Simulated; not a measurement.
## Ionisation potential and electron affinity of MgI2/MgI2 (1T bilayer)

How far do hybrids and GW move each band edge of MgI2/MgI2 (1T bilayer) on an absolute scale?

Method: density functionals and G0W0, plane waves, PAW, Coulomb interaction cut off across the vacuum.

Most raw output is cut from this account.

## (1) Set-up

The cell holds 6 atoms: 2 Mg and 4 I. Cell: a = 4.129 Å, b = 4.129 Å, c = 43.600 Å, α = 90.0°, β = 90.0°, γ = 120.0°. It derives from I2Mg1. Regions: layer 1 (MgI2), 3 atoms (1 Mg and 2 I); layer 2 (MgI2), 3 atoms (1 Mg and 2 I). Vacuum lies along c.

The structure was relaxed with PBE-D3(BJ). In the band run's own cell and settings the largest force is 0.10 eV/Å. The runs that relaxed it are not among those shown. Spin-orbit coupling is left out unless a step names it. The default PAW set here is soft_2. Its files were made with PBE. The Coulomb interaction is cut off across the vacuum.

## (2) PBE, 6×6×1 mesh

The cheap functional maps the bands first; the places of the edges decide which points the dearer methods must see.

This step: DFT, PBE, plane waves, PAW.

input.yaml

```yaml
crystal:
  lattice:
    - [4.1287612914, 0.0, 0.0]
    - [-2.0643806457, 3.5756121646, 0.0]
    - [0.0, 0.0, 43.6]
  atoms:
    - { symbol: Mg, position: [0.0, 0.0, 0.4214988166] }
    - { symbol: I, position: [0.3333333333, 0.6666666667, 0.4599594424] }
    - { symbol: I, position: [0.6666666667, 0.3333333333, 0.382969113] }
    - { symbol: Mg, position: [0.6666666667, 0.3333333333, 0.5784963122] }
    - { symbol: I, position: [0.3333333333, 0.6666666667, 0.617030887] }
    - { symbol: I, position: [0.0, 0.0, 0.5400439297] }
  periodic: [true, true, false]
kpoints:
  mp_grid: { grid: [6, 6, 1] }
  band_path:
    path:
      - [0, 0, 0]
      - [0.5, 0, 0]
      - [0.3333333333333, 0.3333333333333, 0]
      - [0, 0, 0]
    npoints: 10
hamiltonian:
  xc: pbe
scf:
  occupations: { method: fermi_dirac, width: 0.02 }
  n_extra_bands: 6
output:
  eigenvalues: true
  forces: true
  stress: true
  write_density: true
  write_potential: true
  elf: true
  volumetric_format: npy
```

Command:

```console
dft run input.yaml --threads 4 --pin off --max-ram 17510MiB --backend cpu --events-out ev --progress --plain --runs-dir out
```

Wall time 22 s (4 threads of Arm Neoverse V1, shared host); peak memory 1.4 GiB.

Numbers from this step:

```yaml
filled_bands: 44
gap: 3.545 eV
valence_top_at: Γ
conduction_bottom_at: M
least_direct_gap: 3.956 eV
cell_height: 43.6 Å
thickness_between_outer_atoms: 10.21 Å
ionisation_potential_top_face: 6.329 eV
electron_affinity_top_face: 2.784 eV
```

The gap is indirect, with the least direct gap 0.41 eV higher.

The planar mean of the electrostatic potential energy oscillates, so the rows of the table below give means over windows of 1 Å about each position, cut where the curve ends. Its maxima inside the range that stand out by 2 % of the span (Å: eV): -4.1: -7.08, -2.8: -7.10, 0.0: -0.623, 2.8: -7.10, 4.1: -7.08. Its minima: -4.5: -7.90, -3.5: -11.0, -2.3: -7.93, 2.3: -7.93, 3.5: -11.0, 4.5: -7.89.

The planar mean of the electrostatic potential energy by height above the sheet's middle; means over each step:

| height above the sheet's middle (Å) | planar mean of the electrostatic potential energy (eV) |
| --- | --- |
| -12 | -0.00265 |
| -11 | -0.00264 |
| -10 | -0.00265 |
| -9 | -0.00330 |
| -8 | -0.0168 |
| -7 | -0.286 |
| -6 | -3.81 |
| -5 | -6.94 |
| -4 | -8.30 |
| -3 | -8.81 |
| -2 | -7.15 |
| -1 | -4.68 |
| 0 | -0.910 |
| 1 | -4.68 |
| 2 | -7.15 |
| 3 | -8.81 |
| 4 | -8.29 |
| 5 | -6.93 |
| 6 | -3.81 |
| 7 | -0.280 |
| 8 | -0.0115 |
| 9 | 0.00198 |
| 10 | 0.00262 |
| 11 | 0.00263 |
| 12 | 0.00263 |

## (3) HSE06, 3×3×1 mesh

HSE06 mixes in a quarter of exact exchange at short range. Exchange couples all pairs of k points, which makes a full band path dear, so levels are read on the mesh and at chosen points.

This step: DFT, HSE06, plane waves, PAW.

Edit input.yaml of step 2 so:

```diff
@@ -14,14 +14,10 @@
 kpoints:
-  mp_grid: { grid: [6, 6, 1] }
+  mp_grid: { grid: [3, 3, 1] }
   band_path:
-    path:
-      - [0, 0, 0]
-      - [0.5, 0, 0]
-      - [0.3333333333333, 0.3333333333333, 0]
-      - [0, 0, 0]
-    npoints: 10
+    path: [[0.0, 0.0, 0.0], [0.5, 0.0, 0.0], [0.3333333333, 0.3333333333, 0.0]]
+    npoints: 1
 hamiltonian:
-  xc: pbe
+  xc: hse06
 scf:
-  occupations: { method: fermi_dirac, width: 0.02 }
+  occupations: { method: fixed }
   n_extra_bands: 6
@@ -29,7 +25 @@
   eigenvalues: true
-  forces: true
-  stress: true
-  write_density: true
-  write_potential: true
-  elf: true
-  volumetric_format: npy
```

Run time: 2.1 min. Hardware: 4 threads; peak memory 5 GiB.

Numbers from this step:

* gap: 4.500 eV
* valence top at: Γ
* conduction bottom at: M
* least direct gap: 4.972 eV
* cell height: 43.6 Å
* thickness between outer atoms: 10.21 Å
* ionisation potential (top face): 6.983 eV
* electron affinity (top face): 2.483 eV
* exact-exchange fraction: 0.25

The gap stands +0.96 eV against PBE.

## (4) G0W0@PBE, 427 bands, 3×3×1 mesh

G0W0 replaces the xc potential by the self-energy, built once from these orbitals. Only a window of levels is corrected, while the sums run over the empty bands that the input names.

This step: G0W0 on PBE, plane waves, PAW.

Edit input.yaml of step 3 so:

```diff
@@ -15,11 +15,11 @@
   mp_grid: { grid: [3, 3, 1] }
-  band_path:
-    path: [[0.0, 0.0, 0.0], [0.5, 0.0, 0.0], [0.3333333333, 0.3333333333, 0.0]]
-    npoints: 1
 hamiltonian:
-  xc: hse06
+  xc: pbe
 scf:
   occupations: { method: fixed }
-  n_extra_bands: 6
-output:
-  eigenvalues: true
+gw:
+  n_empty_bands: 383
+  ecut_chi: 41
+  qp_bands: [v2, c2]
+  qp_kpoints: band_edges
+  screening: { model: contour_deformation }
```

Elapsed: 2.1 min, on 4 threads; peak memory 4.2 GiB; 8.1 min of CPU time.

Numbers from this step:

```
bands summed                                 : 427
plane waves in the screening matrix          : 381
G0W0 gap on the mesh                         : 5.506 eV
k of the valence top                         : 0, 0, 0
k of the conduction bottom                   : 0, 0, 0
starting gap on the mesh                     : 3.943 eV
least direct G0W0 gap on the computed points : 5.506 eV
```

The gap on the mesh goes from 3.94 eV to 5.51 eV, a correction of +1.56 eV. Between the two edge states, bare exchange in place of the xc potential would open the gap by 6.93 eV, and correlation takes back 5.37 eV. The start differs from the 3.54 eV found before because this mesh misses an edge.

## (5) G0W0@PBE, 993 bands, 3×3×1 mesh

Another rung: the empty bands reach about as high as the screening cutoff, so the two stay in balance.

Edit input.yaml of step 4 so:

```diff
@@ -19,5 +19,6 @@
   occupations: { method: fixed }
+  convergence: { dr2_threshold: 1.0e-10 }
 gw:
-  n_empty_bands: 383
-  ecut_chi: 41
+  n_empty_bands: 949
+  ecut_chi: 75.0
   qp_bands: [v2, c2]
```

Wall time 12 min (4 threads); peak memory 13 GiB.

This step gave:

- bands summed: 993
- plane waves in the screening matrix: 895
- G0W0 gap on the mesh: 5.698 eV
- k of the valence top: 0, 0, 0
- k of the conduction bottom: 0, 0, 0
- starting gap on the mesh: 3.943 eV
- least direct G0W0 gap on the computed points: 5.698 eV

Against the run with 3×3×1 mesh, 383 empty bands, screening to 41 eV, the gap moves by +0.19 eV.

## (6) Edges on one scale

Energies in eV below the vacuum level of the top face. Times are wall times on 4 threads of Arm Neoverse V1, shared host, good to a factor of about two.

```csv
level,mesh,ionisation potential,electron affinity,difference,time
PBE,6×6×1,6.33,2.78,3.54,22 s
HSE06,3×3×1,6.98,2.48,4.50,2.1 min
"G0W0@PBE, 427 bands",3×3×1,7.05,1.55,5.51,2.1 min
"G0W0@PBE, 993 bands",3×3×1,7.40,1.70,5.70,12 min
```

## (7) Outcome

| Property | Result |
| --- | --- |
| PBE | IP 6.33 eV, EA 2.78 eV |
| HSE06 | IP 6.98 eV, EA 2.48 eV |
| G0W0@PBE, 993 bands (short of the band limit) | IP 7.40 eV, EA 1.70 eV |
| estimated G0W0 limit | IP 7.65 eV, EA 1.81 eV |
| known limits | not at the basis limit; coarse mesh for a sheet; no spin-orbit coupling |

What this shows: From 427 to 993 bands the ionisation potential grows by +0.34 eV while the gap changes by +0.19 eV. A line in one over the bands estimates limits of 7.65 eV and 1.81 eV. The 3×3×1 mesh misses a band edge: over a band path and the mesh of a run apart the PBE gap is 3.54 eV, so the G0W0 gap over the zone may lie about 0.40 eV below its value on the mesh. Absolute G0W0 levels, the valence edge above all, usually converge more slowly with bands than the gap, and all values hold for this one mesh. The mesh in the plane is coarse for a sheet; gap and any exciton binding can still move on denser ones. The many-body steps are scalar-relativistic: spin-orbit coupling is not in them.

[Paths, hosts, dates, memory and timing lines, banners, echoed tables and standing remarks are left out of the program output.]

[Logs are printed without paths, hosts, clocks, repeated set-up lines and the standing remarks that a program may print on its own settings, such as how far it seeks lower states.]

[Runs of the session that timed out or met a known fault of the program may be left out.]

[Cells called generated may have been cut or substituted from an entry of the Crystallography Open Database or the Materials Project.]

[Hosts, paths, dates, database ids (printed as entryN), source tags and the programs' standing remarks are cut or masked in the printed files.]
